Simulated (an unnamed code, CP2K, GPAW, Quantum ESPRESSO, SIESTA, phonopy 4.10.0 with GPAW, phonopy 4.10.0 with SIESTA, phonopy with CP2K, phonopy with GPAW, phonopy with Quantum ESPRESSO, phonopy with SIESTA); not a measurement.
# ZnGeS3 (Pm-3m): zone-centre modes from displaced atoms, part 2 of 3

Is this structure of ZnGeS3 (Pm-3m) stable at the zone centre, and do the programs agree?

Quantum ESPRESSO 7.5; DFT LDA, scalar-relativistic, plane waves, JTH PAW pseudopotentials (first level; the others are named where they enter).

So far, highest optical zone-centre mode (no LO-TO term) (cm⁻¹): step 5 (from forces to phonons, Quantum ESPRESSO LDA (own cell)) 364.

The structure was built from a prototype and need not be the compound's stable phase.

## (7) Displaced cells, GPAW LDA (own cell)

Level of this step: DFT LDA, scalar-relativistic, plane waves, GPAW PAW setups (GPAW).

Contents of forces.py:

```python
import os
import numpy as np
from ase.io import read, write
from gpaw import GPAW, PW, FermiDirac
from glob import glob
from ase.parallel import parprint, world

def calculator(label):
    return GPAW(mode=PW(500), xc='LDA', kpts={'size': (8, 8, 8), 'gamma': True}, occupations=FermiDirac(0.1),
                convergence={'forces': 1e-4, 'density': 1e-7}, maxiter=200, txt=label + '.txt')

forces = []
for name in sorted(glob('POSCAR-*')):
    atoms = read(name, format='vasp')
    atoms.calc = calculator(name.replace('POSCAR', 'disp'))
    forces.append(atoms.get_forces())
    parprint(name, 'energy', round(atoms.get_potential_energy(), 6), 'eV  largest force', round(float(abs(forces[-1]).max()), 5), 'eV/A', flush=True)
if world.rank == 0:
    np.save('forces.npy', np.array(forces))
```

Contents of POSCAR:

```
Zn Ge S 
 1.0000000000000000
     4.5999603999999987    0.0000000000000000    0.0000000000000000
     0.0000000000000000    4.5999603999999987    0.0000000000000000
     0.0000000000000000    0.0000000000000000    4.5999603999999987
 Zn  Ge  S  
   1   1   3
Direct
  0.0000000000000000  0.0000000000000000  0.0000000000000000
  0.5000000000000000  0.5000000000000000  0.5000000000000000
  0.5000000000000000  0.5000000000000000  0.0000000000000000
  0.5000000000000000  0.0000000000000000  0.5000000000000000
  0.0000000000000000  0.5000000000000000  0.5000000000000000
```

Contents of displace.py:

```python
import phonopy
from phonopy.interface.calculator import read_crystal_structure, write_supercells_with_displacements

cell, info = read_crystal_structure('POSCAR', interface_mode='vasp')
ph = phonopy.Phonopy(cell, supercell_matrix=[1, 1, 1], primitive_matrix='P')
ph.generate_displacements(distance=0.02)
write_supercells_with_displacements('vasp', ph.supercell, ph.supercells_with_displacements)
ph.save('phonopy_disp.yaml')
print(len(ph.supercells_with_displacements), 'displaced supercells of', len(ph.supercell), 'atoms')
```

Run with:

```console
> python displace.py
> mpirun -n 4 gpaw python forces.py
```

The program printed:

```text
POSCAR-001 energy -18.976487 eV  largest force 0.03889 eV/A
POSCAR-002 energy -18.975019 eV  largest force 0.18009 eV/A
POSCAR-003 energy -18.975079 eV  largest force 0.1815 eV/A
```

Numbers from this step:

```
net force left over, by displaced cell : 1.00e-5, 1.00e-5, 0 eV/Å
```

The largest force components lie between 0.039 and 0.18 eV/Å.

## (8) Force constants by phonopy, GPAW LDA (own cell)

Contents of phonons.py:

```python
import numpy as np
import phonopy

ph = phonopy.load('phonopy_disp.yaml', produce_fc=False, is_nac=False)
f = np.load('forces.npy')
ph.forces = f - f.mean(axis=1, keepdims=True)
ph.produce_force_constants()
ph.symmetrize_force_constants()
ph.run_qpoints([[0, 0, 0]])
print('THz', np.round(ph.qpoints.frequencies[0], 3))
ph.set_irreps([0, 0, 0], degeneracy_tolerance=0.05)
ph.show_irreps()
```

Run with:

```console
> python phonons.py
```

The program printed:

```text
THz [-5.336 -5.336 -5.336 -4.366 -4.366 -4.366 -1.867 -1.867 -1.867 -0.
  0.     0.    11.112 11.112 11.112]

-------------------------------
  Irreducible representations
-------------------------------
q-point: [0. 0. 0.]
Point group: m-3m
Point group at q-point: m-3m

Original rotation matrices:

     1         2         3         4         5         6
 --------  --------  --------  --------  --------  --------
  1  0  0  -1  0  0   0 -1  0   0  1  0  -1  0  0   1  0  0
  0  1  0   0 -1  0   1  0  0  -1  0  0   0 -1  0   0  1  0
  0  0  1   0  0 -1   0  0  1   0  0 -1   0  0  1   0  0 -1

     7         8         9        10        11        12
 --------  --------  --------  --------  --------  --------
  0  1  0   0 -1  0   1  0  0  -1  0  0   0 -1  0   0  1  0
 -1  0  0   1  0  0   0 -1  0   0  1  0  -1  0  0   1  0  0
  0  0  1   0  0 -1   0  0 -1   0  0  1   0  0 -1   0  0  1

    13        14        15        16        17        18
 --------  --------  --------  --------  --------  --------
 -1  0  0   1  0  0   0  1  0   0 -1  0   0  0  1   0  0 -1
  0  1  0   0 -1  0   1  0  0  -1  0  0   1  0  0  -1  0  0
  0  0 -1   0  0  1   0  0 -1   0  0  1   0  1  0   0 -1  0

    19        20        21        22        23        24
 --------  --------  --------  --------  --------  --------
  0  0  1   0  0 -1   0  0  1   0  0 -1   0  0  1   0  0 -1
  0 -1  0   0  1  0  -1  0  0   1  0  0   0  1  0   0 -1  0
  1  0  0  -1  0  0   0 -1  0   0  1  0  -1  0  0   1  0  0

    25        26        27        28        29        30
 --------  --------  --------  --------  --------  --------
  0  0 -1   0  0  1   0  0 -1   0  0  1   0  0 -1   0  0  1
  1  0  0  -1  0  0   0 -1  0   0  1  0  -1  0  0   1  0  0
  0 -1  0   0  1  0  -1  0  0   1  0  0   0  1  0   0 -1  0

    31        32        33        34        35        36
 --------  --------  --------  --------  --------  --------
  0  0 -1   0  0  1   0  1  0   0 -1  0   1  0  0  -1  0  0
[...]
37        38        39        40        41        42
 --------  --------  --------  --------  --------  --------
[...]
43        44        45        46        47        48
 --------  --------  --------  --------  --------  --------
[...]
Transformation matrix:

 1.000  0.000  0.000
 0.000  1.000  0.000
 0.000  0.000  1.000

Rotation matrices after transformation matrix:

     E         i        C4        S4       C4^2       sgh
 --------  --------  --------  --------  --------  --------
[...]
C4        S4       C4^2       sgh       C2        sgd
 --------  --------  --------  --------  --------  --------
[...]
C4^2       sgh       C2        sgd       C3        S6
 --------  --------  --------  --------  --------  --------
[...]
C2        sgd       C3        S6        C4        S4
 --------  --------  --------  --------  --------  --------
[...]
C3        S6        C2        sgd       C3        S6
 --------  --------  --------  --------  --------  --------
[...]
C4        S4        C3        S6        C4        S4
 --------  --------  --------  --------  --------  --------
[...]
0  1  0   0 -1  0   0  0  1   0  0 -1   0  0  1   0  0 -1
  1  0  0  -1  0  0   1  0  0  -1  0  0   0 -1  0   0  1  0

    C3        S6        C2        sgd       C3        S6
 --------  --------  --------  --------  --------  --------
  0 -1  0   0  1  0  -1  0  0   1  0  0   0 -1  0   0  1  0
  0  0  1   0  0 -1   0  0  1   0  0 -1   0  0 -1   0  0  1
 -1  0  0   1  0  0   0  1  0   0 -1  0   1  0  0  -1  0  0

    C2        sgd       C3        S6        C4        S4
 --------  --------  --------  --------  --------  --------
 -1  0  0   1  0  0   0  1  0   0 -1  0   1  0  0  -1  0  0
  0  0 -1   0  0  1   0  0 -1   0  0  1   0  0 -1   0  0  1
  0 -1  0   0  1  0  -1  0  0   1  0  0   0  1  0   0 -1  0

Character table:

  1 (  -5.336): T2u
    ( 3,   0.0) ( 3, 180.0) ( 1, 180.0) ( 1,   0.0) ( 1, 180.0) ( 1,   0.0)
    ( 1, 180.0) ( 1,   0.0) ( 1, 180.0) ( 1,   0.0) ( 1,   0.0) ( 1, 180.0)
    ( 1, 180.0) ( 1,   0.0) ( 1,   0.0) ( 1, 180.0) ( 0,   0.0) ( 0,   0.0)
    ( 1,   0.0) ( 1, 180.0) ( 0,   0.0) ( 0,   0.0) ( 1, 180.0) ( 1,   0.0)
    ( 0,   0.0) ( 0,   0.0) ( 1,   0.0) ( 1, 180.0) ( 0,   0.0) ( 0,   0.0)
    ( 1, 180.0) ( 1,   0.0) ( 0,   0.0) ( 0,   0.0) ( 1, 180.0) ( 1,   0.0)
    ( 0,   0.0) ( 0,   0.0) ( 1,   0.0) ( 1, 180.0) ( 0,   0.0) ( 0,   0.0)
    ( 1,   0.0) ( 1, 180.0) ( 0,   0.0) ( 0,   0.0) ( 1, 180.0) ( 1,   0.0)

  4 (  -4.366): T1u
    ( 3,   0.0) ( 3, 180.0) ( 1,   0.0) ( 1, 180.0) ( 1, 180.0) ( 1,   0.0)
    ( 1,   0.0) ( 1, 180.0) ( 1, 180.0) ( 1,   0.0) ( 1, 180.0) ( 1,   0.0)
    ( 1, 180.0) ( 1,   0.0) ( 1, 180.0) ( 1,   0.0) ( 0,   0.0) ( 0,   0.0)
    ( 1, 180.0) ( 1,   0.0) ( 0,   0.0) ( 0,   0.0) ( 1,   0.0) ( 1, 180.0)
    ( 0,   0.0) ( 0,   0.0) ( 1, 180.0) ( 1,   0.0) ( 0,   0.0) ( 0,   0.0)
    ( 1,   0.0) ( 1, 180.0) ( 0,   0.0) ( 0,   0.0) ( 1,   0.0) ( 1, 180.0)
    ( 0,   0.0) ( 0,   0.0) ( 1, 180.0) ( 1,   0.0) ( 0,   0.0) ( 0,   0.0)
    ( 1, 180.0) ( 1,   0.0) ( 0,   0.0) ( 0,   0.0) ( 1,   0.0) ( 1, 180.0)

  7 (  -1.867): T1u
[...]
10 (  -0.000): T1u
[...]
13 (  11.112): T1u
    ( 3,   0.0) ( 3, 180.0) ( 1,   0.0) ( 1, 180.0) ( 1, 180.0) ( 1,   0.0)
    ( 1,   0.0) ( 1, 180.0) ( 1, 180.0) ( 1,   0.0) ( 1, 180.0) ( 1,   0.0)
    ( 1, 180.0) ( 1,   0.0) ( 1, 180.0) ( 1,   0.0) ( 0,   0.0) ( 0,   0.0)
    ( 1, 180.0) ( 1,   0.0) ( 0,   0.0) ( 0,   0.0) ( 1,   0.0) ( 1, 180.0)
    ( 0,   0.0) ( 0,   0.0) ( 1, 180.0) ( 1,   0.0) ( 0,   0.0) ( 0,   0.0)
    ( 1,   0.0) ( 1, 180.0) ( 0,   0.0) ( 0,   0.0) ( 1,   0.0) ( 1, 180.0)
    ( 0,   0.0) ( 0,   0.0) ( 1, 180.0) ( 1,   0.0) ( 0,   0.0) ( 0,   0.0)
    ( 1, 180.0) ( 1,   0.0) ( 0,   0.0) ( 0,   0.0) ( 1,   0.0) ( 1, 180.0)
```

Worked out from the results:

- highest optical zone-centre mode (no LO-TO term): 370.6 cm⁻¹
- lowest optical zone-centre mode: -178.0 cm⁻¹

No LO-TO term; unit eigenvectors of the mass-weighted matrix. The modes at Γ (shares of kinetic energy by element, %) (negative means imaginary):

| mode | frequency (cm⁻¹) | symmetry | Zn % | Ge % | S % |
| --- | --- | --- | --- | --- | --- |
| 1 | -178.0 | T2u | 0 | 0 | 100 |
| 2 | -178.0 | T2u | 0 | 0 | 100 |
| 3 | -178.0 | T2u | 0 | 0 | 100 |
| 4 | -145.6 | T1u | 31 | 6 | 63 |
| 5 | -145.6 | T1u | 31 | 6 | 63 |
| 6 | -145.6 | T1u | 31 | 6 | 63 |
| 7 | -62.3 | T1u | 42 | 46 | 13 |
| 8 | -62.3 | T1u | 42 | 46 | 13 |
| 9 | -62.3 | T1u | 42 | 46 | 13 |
| 10 | 0.0 | T1u | 28 | 31 | 41 |
| 11 | 0.0 | T1u | 28 | 31 | 41 |
| 12 | 0.0 | T1u | 28 | 31 | 41 |
| 13 | 370.6 | T1u | 0 | 17 | 83 |
| 14 | 370.6 | T1u | 0 | 17 | 83 |
| 15 | 370.6 | T1u | 0 | 17 | 83 |

The highest optical mode goes from 364 cm⁻¹ in the first level to 371 cm⁻¹, in a cell 0.1 % larger.

## (9) Side by side: Quantum ESPRESSO LDA JTH PAW 50 (own cell) and GPAW LDA 500 (own cell)

Both runs label their modes, so like is set beside like.

Worked out from the results:

- root-mean-square difference: 3.51 cm⁻¹
- largest difference: 6.99 cm⁻¹

Optical modes, paired by symmetry label. Frequencies side by side, by row:

| q (reciprocal lattice) | mode | Quantum ESPRESSO LDA JTH PAW 50 (own cell) (cm⁻¹) | GPAW LDA 500 (own cell) (cm⁻¹) |
| --- | --- | --- | --- |
| 0 0 0 | 1 | -177.4 | -178 |
| 0 0 0 | 2 | -177.4 | -178 |
| 0 0 0 | 3 | -177.4 | -178 |
| 0 0 0 | 4 | -145.2 | -145.6 |
| 0 0 0 | 5 | -145.2 | -145.6 |
| 0 0 0 | 6 | -145.2 | -145.6 |
| 0 0 0 | 7 | -62.38 | -62.26 |
| 0 0 0 | 8 | -62.38 | -62.26 |
| 0 0 0 | 9 | -62.38 | -62.26 |
| 0 0 0 | 13 | 363.7 | 370.6 |
| 0 0 0 | 14 | 363.7 | 370.6 |
| 0 0 0 | 15 | 363.7 | 370.6 |

The largest difference on the solved modes is 7.0 cm⁻¹, 1.9 % of the first level's highest frequency, on a mode that goes from 364 to 371 cm⁻¹.

## (10) The level's own cell, SIESTA LDA TZP

A level has its own equilibrium cell, which is sought here; levels that aren't relaxed below take the first one's cell. Strictly confined atomic orbitals (TZP) keep the basis small; forces then carry an error of the basis and a ripple from the real-space grid.

This step: DFT LDA, numerical atomic orbitals (TZP), PseudoDojo norm-conserving pseudopotentials converted to PSML (SIESTA 5.4.2).

Contents of relax.py:

```python
import os
import numpy as np
from ase.io import read, write
from ase.units import Rydberg
from ase.calculators.siesta import Siesta
from ase.calculators.siesta.parameters import Species
from ase.constraints import FixSymmetry
from ase.optimize import BFGS
from ase.filters import FrechetCellFilter

def calculator(label):
    return Siesta(label='siesta', directory=label, command='mpirun -n 4 siesta < PREFIX.fdf > PREFIX.out', xc='PW92', basis_set='TZP',
                  energy_shift=0.005 * Rydberg, mesh_cutoff=800 * Rydberg, spin='non-polarized', pseudo_path=os.path.abspath('pseudo'), symlink_pseudos=True,
                  species=[Species(symbol=e, basis_set='TZP', pseudopotential=e + '.psml') for e in ['Zn', 'Ge', 'S']],
                  fdf_arguments={'kgrid.MonkhorstPack': ['8 0 0 0.0', '0 8 0 0.0', '0 0 8 0.0'], 'SCF.DM.Tolerance': 1e-6, 'MaxSCFIterations': 200, 'SCF.MustConverge': True,
                                 'ElectronicTemperature': '0.1 eV', 'SCF.Mixer.Weight': 0.2, 'SCF.Mixer.History': 8, 'Diag.ParallelOverK': True,
                                 'Grid.CellSampling': ['0.5 0.5 0.0', '0.5 0.0 0.5', '0.0 0.5 0.5']})

atoms = read('POSCAR')
atoms.set_constraint(FixSymmetry(atoms, symprec=1e-3))
atoms.calc = calculator('relax')
opt = BFGS(FrechetCellFilter(atoms), trajectory='relax.traj')
if not opt.run(fmax=0.002, steps=80):
    raise RuntimeError('relaxation not converged')
print('cell', atoms.cell.cellpar().round(4), 'volume per atom', round(atoms.get_volume() / len(atoms), 4))
```

Contents of POSCAR:

```
Zn Ge S 
 1.0000000000000000
     4.5987326999999976    0.0000000000000000    0.0000000000000000
     0.0000000000000000    4.5987326999999976    0.0000000000000000
     0.0000000000000000    0.0000000000000000    4.5987326999999976
 Zn  Ge  S  
   1   1   3
Direct
  0.0000000000000000  0.0000000000000000  0.0000000000000000
  0.5000000000000000  0.5000000000000000  0.5000000000000000
  0.5000000000000000  0.5000000000000000  0.0000000000000000
  0.5000000000000000  0.0000000000000000  0.5000000000000000
  0.0000000000000000  0.5000000000000000  0.5000000000000000
```

Run with:

```console
> python relax.py
```

The program printed:

```text
[clock times left out]
Step          Energy          fmax
BFGS:    0    -9010.802847        0.131722
BFGS:    1    -9010.803557        0.120827
BFGS:    2    -9010.807372        0.004095
BFGS:    3    -9010.807376        0.000259
cell [ 4.6204  4.6204  4.6204 90.     90.     90.    ] volume per atom 19.7271
```

Relaxation path:

| step | energy less that of the first step (eV) | volume (Å³) |
| --- | --- | --- |
| 1 | 0.0000 | 97.26 |
| 2 | -0.0007 | 97.37 |
| 3 | -0.0045 | 98.59 |
| 4 | -0.0045 | 98.64 |

| conventional cell, symmetrised | before | after | change |
| --- | --- | --- | --- |
| a (Å) | 4.599 | 4.620 | +0.5 % |
| b (Å) | 4.599 | 4.620 | +0.5 % |
| c (Å) | 4.599 | 4.620 | +0.5 % |
| volume (Å³/atom) | 19.45 | 19.73 | +1.4 % |

The relaxed structure:

```cif
data_structure
_symmetry_space_group_name_H-M 'P 1'
_symmetry_Int_Tables_number 1
_cell_length_a 4.6204
_cell_length_b 4.6204
_cell_length_c 4.6204
_cell_angle_alpha 90.000
_cell_angle_beta 90.000
_cell_angle_gamma 90.000
_cell_volume 98.64
loop_
_atom_site_label
_atom_site_type_symbol
_atom_site_fract_x
_atom_site_fract_y
_atom_site_fract_z
_atom_site_occupancy
Zn1 Zn 0.00000 0.00000 0.00000 1
Ge2 Ge 0.50000 0.50000 0.50000 1
S3 S 0.50000 0.50000 0.00000 1
S4 S 0.50000 0.00000 0.50000 1
S5 S 0.00000 0.50000 0.50000 1
```

Numbers from this step:

```
volume per atom : 19.73 Å³
```

Its volume is 1.4 % above that of the first level.

## (11) Forces on displaced atoms, SIESTA LDA TZP (own cell)

Contents of forces.py:

```python
import os
import numpy as np
from ase.io import read, write
from ase.units import Rydberg
from ase.calculators.siesta import Siesta
from ase.calculators.siesta.parameters import Species
from glob import glob

def calculator(label):
    return Siesta(label='siesta', directory=label, command='mpirun -n 4 siesta < PREFIX.fdf > PREFIX.out', xc='PW92', basis_set='TZP',
                  energy_shift=0.005 * Rydberg, mesh_cutoff=800 * Rydberg, spin='non-polarized', pseudo_path=os.path.abspath('pseudo'), symlink_pseudos=True,
                  species=[Species(symbol=e, basis_set='TZP', pseudopotential=e + '.psml') for e in ['Zn', 'Ge', 'S']],
                  fdf_arguments={'kgrid.MonkhorstPack': ['8 0 0 0.0', '0 8 0 0.0', '0 0 8 0.0'], 'SCF.DM.Tolerance': 1e-6, 'MaxSCFIterations': 200, 'SCF.MustConverge': True,
                                 'ElectronicTemperature': '0.1 eV', 'SCF.Mixer.Weight': 0.2, 'SCF.Mixer.History': 8, 'Diag.ParallelOverK': True,
                                 'Grid.CellSampling': ['0.5 0.5 0.0', '0.5 0.0 0.5', '0.0 0.5 0.5']})

forces = []
for name in sorted(glob('POSCAR-*')):
    atoms = read(name, format='vasp')
    atoms.calc = calculator(name.replace('POSCAR', 'disp'))
    forces.append(atoms.get_forces())
    print(name, 'energy', round(atoms.get_potential_energy(), 6), 'eV  largest force', round(float(abs(forces[-1]).max()), 5), 'eV/A', flush=True)
np.save('forces.npy', np.array(forces))
```

Contents of POSCAR:

```
Zn Ge S 
 1.0000000000000000
     4.6203811000000021    0.0000000000000000    0.0000000000000000
     0.0000000000000000    4.6203811000000021    0.0000000000000000
     0.0000000000000000    0.0000000000000000    4.6203811000000021
 Zn  Ge  S  
   1   1   3
Direct
  0.0000000000000000  0.0000000000000000  0.0000000000000000
  0.5000000000000000  0.5000000000000000  0.5000000000000000
  0.5000000000000000  0.5000000000000000  0.0000000000000000
  0.5000000000000000  0.0000000000000000  0.5000000000000000
  0.0000000000000000  0.5000000000000000  0.5000000000000000
```

displace.py is that of step 7.

Run with:

```console
> python displace.py
> python forces.py
```

The program printed:

```text
POSCAR-001 energy -9010.69559 eV  largest force 0.0396 eV/A
POSCAR-002 energy -9010.69417 eV  largest force 0.19182 eV/A
POSCAR-003 energy -9010.694192 eV  largest force 0.19236 eV/A
```

Worked out from the results:

```yaml
net_force_left_over_by_displaced_cell: 4.70e-4, 0.0019, 2.00e-5 eV/Å
```

The largest force components lie between 0.040 and 0.19 eV/Å.

## (12) Force constants by phonopy, SIESTA LDA TZP (own cell)

phonons.py is that of step 8.

Run with:

```console
> python phonons.py
```

The program printed:

```text
THz [-5.72  -5.72  -5.72  -4.45  -4.45  -4.45  -2.331 -2.331 -2.331 -0.
  0.     0.    11.427 11.427 11.427]

-------------------------------
  Irreducible representations
-------------------------------
q-point: [0. 0. 0.]
Point group: m-3m
Point group at q-point: m-3m

Original rotation matrices:

     1         2         3         4         5         6
 --------  --------  --------  --------  --------  --------
  1  0  0  -1  0  0   0 -1  0   0  1  0  -1  0  0   1  0  0
  0  1  0   0 -1  0   1  0  0  -1  0  0   0 -1  0   0  1  0
  0  0  1   0  0 -1   0  0  1   0  0 -1   0  0  1   0  0 -1

     7         8         9        10        11        12
 --------  --------  --------  --------  --------  --------
[...]
13        14        15        16        17        18
 --------  --------  --------  --------  --------  --------
[...]
37        38        39        40        41        42
[...]
43        44        45        46        47        48
[...]
Transformation matrix:

 1.000  0.000  0.000
 0.000  1.000  0.000
[...]
C2        sgd       C3        S6        C4        S4
[...]
C3        S6        C2        sgd       C3        S6
[...]
C4        S4        C3        S6        C4        S4
[...]
C3        S6        C2        sgd       C3        S6
 --------  --------  --------  --------  --------  --------
[...]
C2        sgd       C3        S6        C4        S4
 --------  --------  --------  --------  --------  --------
[...]
0  0 -1   0  0  1   0  0 -1   0  0  1   0  0 -1   0  0  1
  0 -1  0   0  1  0  -1  0  0   1  0  0   0  1  0   0 -1  0

Character table:

  1 (  -5.720): T2u
    ( 3,   0.0) ( 3, 180.0) ( 1, 180.0) ( 1,   0.0) ( 1, 180.0) ( 1,   0.0)
    ( 1, 180.0) ( 1,   0.0) ( 1, 180.0) ( 1,   0.0) ( 1,   0.0) ( 1, 180.0)
    ( 1, 180.0) ( 1,   0.0) ( 1,   0.0) ( 1, 180.0) ( 0,   0.0) ( 0,   0.0)
[...]
4 (  -4.450): T1u
[...]
7 (  -2.331): T1u
[...]
10 (  -0.000): T1u
[...]
13 (  11.427): T1u
[...]
( 0,   0.0) ( 0,   0.0) ( 1, 180.0) ( 1,   0.0) ( 0,   0.0) ( 0,   0.0)
    ( 1, 180.0) ( 1,   0.0) ( 0,   0.0) ( 0,   0.0) ( 1,   0.0) ( 1, 180.0)
```

Worked out from the results:

| Item | Value |
| --- | --- |
| highest optical zone-centre mode (no LO-TO term) | 381.1 cm⁻¹ |
| lowest optical zone-centre mode | -190.8 cm⁻¹ |

No LO-TO term; unit eigenvectors of the mass-weighted matrix. The modes at Γ (shares of kinetic energy by element, %) (negative means imaginary):

| mode | frequency (cm⁻¹) | symmetry | Zn % | Ge % | S % |
| --- | --- | --- | --- | --- | --- |
| 1 | -190.8 | T2u | 0 | 0 | 100 |
| 2 | -190.8 | T2u | 0 | 0 | 100 |
| 3 | -190.8 | T2u | 0 | 0 | 100 |
| 4 | -148.4 | T1u | 25 | 10 | 66 |
| 5 | -148.4 | T1u | 25 | 10 | 66 |
| 6 | -148.4 | T1u | 25 | 10 | 66 |
| 7 | -77.8 | T1u | 47 | 43 | 10 |
| 8 | -77.8 | T1u | 47 | 43 | 10 |
| 9 | -77.8 | T1u | 47 | 43 | 10 |
| 10 | 0.0 | T1u | 28 | 31 | 41 |
| 11 | 0.0 | T1u | 28 | 31 | 41 |
| 12 | 0.0 | T1u | 28 | 31 | 41 |
| 13 | 381.1 | T1u | 0 | 17 | 83 |
| 14 | 381.1 | T1u | 0 | 17 | 83 |
| 15 | 381.1 | T1u | 0 | 17 | 83 |

The highest optical mode goes from 364 cm⁻¹ in the first level to 381 cm⁻¹, in a cell 1.4 % larger.

## (13) The two compared: Quantum ESPRESSO LDA JTH PAW 50 (own cell) and SIESTA LDA TZP (own cell)

Numbers from this step:

```
root-mean-square difference : 13.53 cm⁻¹
largest difference          : 17.49 cm⁻¹
```

Optical modes, paired by symmetry label. Frequencies side by side, by row:

| q (reciprocal lattice) | mode | Quantum ESPRESSO LDA JTH PAW 50 (own cell) (cm⁻¹) | SIESTA LDA TZP (own cell) (cm⁻¹) |
| --- | --- | --- | --- |
| 0 0 0 | 1 | -177.4 | -190.8 |
| 0 0 0 | 2 | -177.4 | -190.8 |
| 0 0 0 | 3 | -177.4 | -190.8 |
| 0 0 0 | 4 | -145.2 | -148.4 |
| 0 0 0 | 5 | -145.2 | -148.4 |
| 0 0 0 | 6 | -145.2 | -148.4 |
| 0 0 0 | 7 | -62.38 | -77.75 |
| 0 0 0 | 8 | -62.38 | -77.75 |
| 0 0 0 | 9 | -62.38 | -77.75 |
| 0 0 0 | 13 | 363.7 | 381.1 |
| 0 0 0 | 14 | 363.7 | 381.1 |
| 0 0 0 | 15 | 363.7 | 381.1 |

The largest difference on the solved modes is 17.5 cm⁻¹, 4.8 % of the first level's highest frequency, on a mode that goes from 364 to 381 cm⁻¹.

[end of part 2 of 3]

[Host names and launcher messages were left out of these logs when they were recorded.]

[Logs are printed without paths, hosts, clocks, repeated set-up lines and the standing remarks that a program may print on its own settings, such as how far it seeks lower states.]

[Hosts, paths, dates, database ids (printed as entryN), source tags and the programs' standing remarks are cut or masked in the printed files.]
